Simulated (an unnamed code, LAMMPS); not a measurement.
# Molecular dynamics of glassy 82SiO2-11Al2O3-4ZnO-4MgO (mol %) (88 atoms), part 3 of 3

Aim: follow glassy 82SiO2-11Al2O3-4ZnO-4MgO (mol %) (88 atoms) for a short time with forces from DFT, then look at structure and electrons in the last frame.

unnamed code; Kohn-Sham DFT, PBE, PAW (set soft_2), plane waves.

The cell: 23 Si, 6 Al, 1 Zn, 1 Mg and 57 O. The quench rate of 6 K/ps is many orders above laboratory rates. The starting topology of bonds comes from the classical model. The Brillouin zone is sampled at Γ only, in a cell whose shortest periodic width is 11 Å.

So far, density (g/cm³): step 5 (local order late in the run) 2.58.

## (6) Single point at the last frame

The last frame is solved once more, with the analyses that the dynamics left out.

File input.yaml:

```yaml
crystal:
  lattice:
    - [10.52212, 0.0, 0.0]
    - [0.0, 10.52212, 0.0]
    - [0.0, 0.0, 10.52212]
  atoms:
    - { symbol: Si, position: [0.99705, 0.30223, 0.9571] }
    - { symbol: Si, position: [0.75153, 0.45306, 0.88363] }
    - { symbol: Si, position: [0.02924, 0.26998, 0.66829] }
    - { symbol: Si, position: [0.72333, 0.75456, 0.86106] }
    - { symbol: Si, position: [0.76788, 0.35448, 0.31028] }
    - { symbol: Si, position: [0.16121, 0.50585, 0.1143] }
    - { symbol: Si, position: [0.3501, 0.66072, 0.94611] }
    - { symbol: Si, position: [0.94976, 0.86304, 0.71388] }
    - { symbol: Si, position: [0.24857, 0.33964, 0.32971] }
    - { symbol: Si, position: [0.13774, 0.50418, 0.56021] }
    - { symbol: Si, position: [0.84076, 0.07892, 0.37171] }
    - { symbol: Si, position: [0.92602, 0.68653, 0.49239] }
    - { symbol: Si, position: [0.66234, 0.58849, 0.47841] }
    - { symbol: Si, position: [0.54876, 0.83486, 0.63119] }
    - { symbol: Si, position: [0.23989, 0.07243, 0.59336] }
    - { symbol: Si, position: [0.19594, 0.87832, 0.82499] }
    - { symbol: Si, position: [0.55928, 0.40047, 0.09834] }
    - { symbol: Si, position: [0.49856, 0.65602, 0.23501] }
    - { symbol: Si, position: [0.92899, 0.60787, 0.23483] }
    - { symbol: Si, position: [0.13883, 0.05936, 0.04639] }
    - { symbol: Si, position: [0.4261, 0.15654, 0.00185] }
    - { symbol: Si, position: [0.13951, 0.0622, 0.33815] }
    - { symbol: Si, position: [0.81853, 0.09704, 0.65787] }
    - { symbol: Al, position: [0.54241, 0.13074, 0.71396] }
    - { symbol: Al, position: [0.46864, 0.20381, 0.46359] }
    - { symbol: Al, position: [0.70955, 0.35624, 0.60439] }
    - { symbol: Al, position: [0.52322, 0.86592, 0.06816] }
    - { symbol: Al, position: [0.5992, 0.9293, 0.37259] }
    - { symbol: Al, position: [0.42717, 0.60208, 0.68792] }
    - { symbol: Zn, position: [0.78918, 0.84061, 0.16517] }
    - { symbol: Mg, position: [0.28816, 0.70855, 0.476] }
    - { symbol: O, position: [0.90801, 0.72958, 0.34647] }
    - { symbol: O, position: [0.35651, 0.68177, 0.31215] }
    - { symbol: O, position: [0.45427, 0.28461, 0.07223] }
    - { symbol: O, position: [0.07883, 0.59592, 0.21046] }
    - { symbol: O, position: [0.88247, 0.23696, 0.61853] }
    - { symbol: O, position: [0.14381, 0.93884, 0.95439] }
    - { symbol: O, position: [0.86976, 0.47878, 0.28069] }
    - { symbol: O, position: [0.03858, 0.42058, 0.64463] }
    - { symbol: O, position: [0.07082, 0.64286, 0.51143] }
    - { symbol: O, position: [0.6178, 0.74816, 0.74699] }
    - { symbol: O, position: [0.84183, 0.8271, 0.80831] }
    - { symbol: O, position: [0.37786, 0.13891, 0.59588] }
    - { symbol: O, position: [0.56661, 0.5506, 0.58724] }
    - { symbol: O, position: [0.57173, 0.80771, 0.23776] }
    - { symbol: O, position: [0.14181, 0.99698, 0.19397] }
    - { symbol: O, position: [0.41367, 0.74899, 0.60594] }
    - { symbol: O, position: [0.38688, 0.33043, 0.39048] }
    - { symbol: O, position: [0.94235, 0.01461, 0.70867] }
    - { symbol: O, position: [0.18855, 0.20313, 0.31329] }
    - { symbol: O, position: [0.77968, 0.06754, 0.5175] }
    - { symbol: O, position: [0.05457, 0.2564, 0.8208] }
    - { symbol: O, position: [0.85477, 0.36218, 0.95266] }
    - { symbol: O, position: [0.53527, 0.08549, 0.37169] }
    - { symbol: O, position: [0.62977, 0.61738, 0.33674] }
    - { symbol: O, position: [0.57255, 0.26541, 0.59984] }
    - { symbol: O, position: [0.71491, 0.11081, 0.76494] }
    - { symbol: O, position: [0.6266, 0.8158, 0.49579] }
    - { symbol: O, position: [0.76223, 0.97361, 0.27528] }
    - { symbol: O, position: [0.67484, 0.83796, 0.98805] }
    - { symbol: O, position: [0.00861, 0.15982, 0.0462] }
    - { symbol: O, position: [0.13439, 0.18588, 0.59568] }
    - { symbol: O, position: [0.77442, 0.60824, 0.88722] }
    - { symbol: O, position: [0.92804, 0.83001, 0.56596] }
    - { symbol: O, position: [0.08243, 0.39803, 0.03879] }
    - { symbol: O, position: [0.22051, 0.98586, 0.45728] }
    - { symbol: O, position: [0.72487, 0.40587, 0.4485] }
    - { symbol: O, position: [0.49029, 0.52533, 0.15822] }
    - { symbol: O, position: [0.26757, 0.55352, 0.62505] }
    - { symbol: O, position: [0.4578, 0.15277, 0.85203] }
    - { symbol: O, position: [0.80144, 0.60518, 0.5311] }
    - { symbol: O, position: [0.24923, 0.58542, 0.01793] }
    - { symbol: O, position: [0.47171, 0.02049, 0.06099] }
    - { symbol: O, position: [0.25565, 0.42841, 0.20436] }
    - { symbol: O, position: [0.83827, 0.22328, 0.31245] }
    - { symbol: O, position: [0.24341, 0.97243, 0.70805] }
    - { symbol: O, position: [0.99616, 0.04414, 0.38677] }
    - { symbol: O, position: [0.52504, 0.97522, 0.67469] }
    - { symbol: O, position: [0.3027, 0.78431, 0.86749] }
    - { symbol: O, position: [0.15394, 0.42782, 0.42392] }
    - { symbol: O, position: [0.77031, 0.41553, 0.74193] }
    - { symbol: O, position: [0.25615, 0.15029, 0.01987] }
    - { symbol: O, position: [0.85608, 0.68892, 0.12032] }
    - { symbol: O, position: [0.62009, 0.42333, 0.95658] }
    - { symbol: O, position: [0.42554, 0.58108, 0.8404] }
    - { symbol: O, position: [0.42513, 0.73259, 0.06631] }
    - { symbol: O, position: [0.07962, 0.8008, 0.74819] }
    - { symbol: O, position: [0.67333, 0.33909, 0.18947] }
kpoints:
  mp_grid: { grid: [1, 1, 1] }
hamiltonian:
  xc: pbe
scf:
  occupations: { method: gaussian, width: 0.025 }
output:
  forces: true
  stress: true
  populations: intrinsic
  dos:
    method: { smearing: { sigma: 0.1 } }
    de: 0.1
    projected: { site_lists: { Al: [Al], Mg: [Mg], O: [O], Si: [Si], Zn: [Zn] } }
  eigenvalues: true
  write_density: true
  write_potential: true
  volumetric_format: npy
  elf: true
```

Launch:

```sh
> dft run input.yaml --threads 4 --pin off --max-ram 8192MiB --backend cpu --events-out ev --progress --plain --runs-dir out
```

Numbers of over 12 decimals in the logs are rounded to 6 here.

The program printed:

```text
[...]
Crystal: 88 atoms, lattice volume = 1164.957 Å³
Basis set: ecut = 420 eV, 22887 PW (Γ), exchange–correlation on 144×144×144 points (8 copies of the dense FFT grid, shifted against one another)
Bands: 325, of which v1, the nominal top of the filled ones, is band 237 counted from 1 (236 counted from 0)
Symmetry: 1 space group operations
[...]
k-points: 1
[...]
SCF iter   1: F=—  HF=-55521.893974 eV  |F-HF|=—  |Δ(HF+E_count)|=         —  Δρ=2.17e-3  dr2=7.74e-2  ethr=1.77e-3  ⟨swp⟩=6.0  Hψ=1539  notcnv=0  defer=37
[...]
SCF iter   9: F=-55521.897531 eV  HF=-55521.897531 eV  |F-HF|=1.26e-8  |Δ(HF+E_count)|=   2.10e-7  Δρ=2.46e-6  dr2=7.51e-8  ethr=2.11e-11  ⟨swp⟩=18.0  Hψ=2901  notcnv=0
SCF 1 converged in 9 iterations: F = -55521.897531 eV  dr2 = 7.51e-8
[...]
SCF converged after 9 iterations
Free energy (F): -55521.897531 eV
[...]
Internal energy: -55521.897531 eV  (E = F + TS)
E sigma→0 (E₀):  -55521.897531 eV
Fermi energy:    5.093195 eV
[...]
--- Forces (eV/Å), atoms counted from 1 ---
  atom   1  Si    -0.07920104    -2.79526667     1.90802890
  atom   2  Si     0.28051728     1.51923298     1.11017739
  atom   3  Si    -0.23609048    -0.07554628     1.18196144
  atom   4  Si    -0.70968351    -1.51019427     1.59540455
  atom   5  Si     1.03727981     3.24390934    -2.33001337
  atom   6  Si     0.26747960    -0.49787430     0.55739532
  atom   7  Si     2.10449909     1.74895096    -0.22540619
  atom   8  Si    -0.85523984     0.60422350    -1.88614054
  atom   9  Si     0.22641987     2.91263111     0.79373198
  atom  10  Si     0.15355202    -0.79530654    -1.49784866
  atom  11  Si     1.61774637    -1.30614607    -0.63922324
  atom  12  Si    -0.78791121     4.37292423     0.15004571
  atom  13  Si    -1.02757971    -0.41519571    -0.60733835
  atom  14  Si    -0.39772055    -0.89236489     0.65881781
[...]
atom  87  O      2.87902990    -0.52504037     1.95921194
  atom  88  O     -1.01210948     0.94516303     0.40290338
  max |Σ_I F_I| component: 8.60e-5 eV/Å
--- Stress (GPa, compression-positive) ---
        2.132740       1.939287      -0.311900
        1.939292       2.088238      -0.558355
       -0.311905      -0.558344       1.734532
  P = ⅓ Tr σ = 1.9852 GPa (19.852 kbar)
--- Band table (eV) ---
[...]
--- intrinsic populations: 88 sites ---
  site symbol       q [e]
     0     Si      2.2462
     1     Si      2.2329
     2     Si      2.2342
[...]
87      O      6.8545
  spilling = 0.000000 (of n_electrons = 474.000000)
```

Wall time 15 s (4 threads of Intel Xeon Platinum 8375C at 2.90GHz (Ice Lake), shared host); peak memory 1.5 GiB.

The run gave:

- free energy: -55521.8975 eV
- free energy per atom: -630.9307 eV/atom
- SCF cycles: 9
- pressure: 1.985 GPa
- r.m.s. force component: 1.31 eV/Å
- longest force: 5.084 eV/Å
- Fermi energy: 5.093 eV
- gap (highest filled to lowest empty level): 3.597 eV

Neighbours are counted within 2.16 Å (O-Si), 2.38 Å (O-Al), 2.42 Å (O-Mg), 2.43 Å (O-Zn), the cutoffs taken from the dynamics.

Length of the force by element and coordination:

```
element  coordination  atoms  mean length of the force (eV/Å)  spread  least   most
     Al           all      6                             1.88   0.925   1.16   3.87
     Al             4      5                             2.00   0.973   1.16   3.87
     Al             5      1                             1.31       0   1.31   1.31
     Mg           all      1                            0.609       0  0.609  0.609
      O           all     57                             1.75   0.914  0.301   4.60
      O             2     46                             1.79   0.950  0.301   4.60
      O             3     11                             1.59   0.725  0.800   3.21
     Si           all     23                             2.69    1.26  0.794   5.08
     Si             4     22                             2.58    1.18  0.794   4.93
     Si             5      1                             5.08       0   5.08   5.08
     Zn           all      1                            0.846       0  0.846  0.846
```

Intrinsic-atomic-orbital charges by element and coordination:

```
element  coordination  atoms  mean charge (e)  spread  least    most
     Al           all      6             1.35  0.0204   1.32    1.38
     Al             4      5             1.35  0.0222   1.32    1.38
     Al             5      1             1.34       0   1.34    1.34
     Mg           all      1             1.68       0   1.68    1.68
      O           all     57           -0.899  0.0494  -1.13  -0.845
      O             2     46           -0.894   0.048  -1.13  -0.845
      O             3     11           -0.919  0.0498  -1.04  -0.851
     Si           all     23             1.74  0.0362   1.66    1.79
     Si             4     22             1.74  0.0326   1.67    1.79
     Si             5      1             1.66       0   1.66    1.66
     Zn           all      1             1.50       0   1.50    1.50
```

Density of states as counts of states in windows of 1 eV (from the Fermi level), total and the larger projections:

```
from (eV)  to (eV)  total   O p  Si p
      -10       -9   17.1  12.2   1.9
       -9       -8   28.0  20.8   4.2
       -8       -7   31.5  22.8   4.1
       -7       -6   39.5  27.8   3.4
       -6       -5   55.0  47.1   2.9
       -5       -4   60.4  55.4   1.8
       -4       -3   62.1  58.3   1.1
       -3       -2   30.9  29.4   0.4
       -2       -1    5.1   4.8   0.1
       -1        1    0.0   0.0   0.0
        1        2    2.0   0.1   0.1
        2        3    0.5   0.1   0.1
        3        4    9.4   1.3   1.4
        4        5   16.0   2.2   4.1
```

Between -26 and -10 eV lie 136 more states.

The levels nearest the highest filled one (over half full), pooled over k-points and spins:

```
level less the highest filled one (eV)  occupation
                                -0.314           2
                                -0.261           2
                                -0.211           2
                                -0.188           2
                                -0.162           2
                                     0           2
                                  3.60           0
                                  4.86           0
                                  5.20           0
                                  5.37           0
                                  5.62           0
                                  5.69           0
```

Electrostatic potential energy in the ab plane at fractional z = 0.464, with atoms of Si and Al and Mg and O within 0.2 Å of it. With pseudopotentials it is smooth inside the atoms' cores, unlike the true potential.

Values in eV, 13 rows by 16 columns, each cell a mean:
```
 10   9   2 -26  -8   9   9   7   3  -3   0   6   8   8   9  10
 10  10   9   8   7   8   8   7   4  -6  -9   7   9  10  10  10
  7   9   7   2  -5  -1   6   8   7 -13 -23   6   9   7   3   3
 -1   5   5  -9 -37 -25   3   8   8   6   3   6   7  -2 -28 -28
 -9 -17   3  -2 -17  -9   5   8   7  -4 -26 -17   0  -4 -26 -25
  4   1   2   4   5   7   8   9   7 -11 -37 -29  -2   3   3   3
  7   1  -9   2   8   9  10  10   9   4  -5  -7   3   8   8   8
  9   2 -23  -3   8   9  10  10   9   8   0 -34 -18   8   9   9
  9   9   7   7   7   7   4   6   6   7   6  -7   0   7   8   9
  9   9   9   8   7   7  -3  -8  -7   4   7   7   7   8   9   9
  9   9   8   7   7   5  -8  -5  -9   3   8   8   6   5   7   8
  8   7   4   4   5   7   3  -1   2   8   9   6  -8  -5   2   7
  7   7   0 -23  -7   8   9   9   8   6   6   6  -7  -3   4   7
```
Columns run along a (10.5 Å; values clipped at the 3rd and 97th percentile), rows up along b (10.5 Å). Atoms in or near the plane, at fractional coordinates: Si at (0.66, 0.59), Al at (0.47, 0.20), Mg at (0.29, 0.71), O at (0.22, 0.99), O at (0.72, 0.41).

Valence density in the ab plane at fractional z = 0.464, with atoms of Si and Al and Mg and O within 0.2 Å of it. It is the smooth field of the valence electrons, not physical close to the nuclei.

Ten steps, logarithmic in the rise over the least value, from '0' (0 e/Å³) to '9' (17 e/Å³), each cell a mean:
```
100136775200000001000011100001
000013553100000011111000000000
000001111000000012332100000000
000000000000000124664200001111
000000000000000124665200001111
100000036520000013443100011221
222210169961000001221100112222
345421158851000001111112222112
356521013310000001111233332212
244321000000000011211234432111
112211100000000011211222221000
001233210000000001112221100000
002455310000000000123443100000
012566420000000000125775200000
002355311112210000025775210000
000122111123321000013443100000
000000000123321000001111000000
000000000012211010000000000000
000000000011100011000000000000
000000000001100111000001110000
000000000001111221000123321000
211011211000011222100245532112
321123443100001221101245532123
221135775200000111000123321112
```
Columns run along a (10.5 Å), rows up along b (10.5 Å). Atoms in or near the plane, at fractional coordinates: Si at (0.66, 0.59), Al at (0.47, 0.20), Mg at (0.29, 0.71), O at (0.22, 0.99), O at (0.72, 0.41).

Mean intrinsic-atomic-orbital charges: Al +1.35, Mg +1.68, O -0.90, Si +1.74, Zn +1.50 e.

Local excerpt of 8 atoms (numbers count through the whole input) about O33, whose charge lies farthest from its element's mean; x, y, z are measured from there.

```
atom      x      y      z  distance (Å)  bonds  intrinsic-atomic-orbital charge (e)     Fx     Fy  Fz (eV/Å)
 O33   0.00   0.00   0.00          0.00      2                                -1.13   2.79  -0.47      -0.54
Si18   1.49  -0.27  -0.81          1.72      5                                 1.66  -2.74   2.41       3.54
Mg31  -0.72   0.28   1.72          1.89      4                                 1.68  -0.14   0.16      -0.57
 O68   1.41  -1.65  -1.62          2.70      2                                -0.84   1.10  -1.68      -1.08
 O45   2.26   1.33  -0.78          2.74      3                                -0.90  -0.63   1.60      -1.53
 O86   0.72   0.53  -2.59          2.74      3                                -0.88   0.98  -0.17      -0.43
 O55   2.88  -0.68   0.26          2.97      2                                -0.86  -1.30  -0.76      -1.31
 O74  -1.06  -2.67  -1.13          3.09      2                                -0.89   0.34  -1.10       0.31
```

The column of bonds counts only the pairs O-Si within 2.16 Å, O-Al within 2.38 Å, O-Mg within 2.42 Å, O-Zn within 2.43 Å; other neighbours, such as metal atoms beside each other in a compound, aren't counted, and periodic images can show an atom twice.

## (7) What came out

```yaml
mean_temperature_second_half: 580.7 K
temperature_swing_second_half: 39.62 K
free_energy_per_atom: -630.9307 eV/atom
pressure: 1.985 GPa
r_m_s_force_component: 1.31 eV/Å
spacing_of_highest_filled_and_lowest_empty_level: 3.597 eV
wall_time_of_the_3_dft_runs: 36 min
```

What this shows: Over the second half of 330 fs the temperature averages 581 K with swings of 40 K r.m.s. The count of bonds goes from 123 in the first frame to 125 in the last, by one set of cutoffs: 2 pairs passed out of them and 4 came within. The run spans 0.33 ps, too short for its means to be equilibrium values. Counting bonds as in the table, 83 % of Al atoms have 4, all Mg atoms have 4, 81 % of O atoms have 2 and 96 % of Si atoms have 4 bonded neighbours. Counting bonds to Si and Al alone, not to Zn, 86 % of the oxygens join two of these atoms and 4 % one; 10 % join three. The highest filled and lowest empty levels differ by 3.60 eV (at Γ alone); a semilocal functional tends to put such gaps too low. In a disordered cell it changes from sample to sample, and tail or defect levels can set it.

What to keep in mind: The starting topology of bonds comes from the classical model; in DFT 2 of its 123 bonded pairs passed out of the cutoffs and 4 came within them. The pressure of 2.0 GPa is that of one thermal frame at a volume set beforehand, without the kinetic term.

[Logs are printed without paths, hosts, clocks, repeated set-up lines and the standing remarks that a program may print on its own settings, such as how far it seeks lower states.]

[Hosts, paths, dates, database ids (printed as entryN), source tags and the programs' standing remarks are cut or masked in the printed files.]
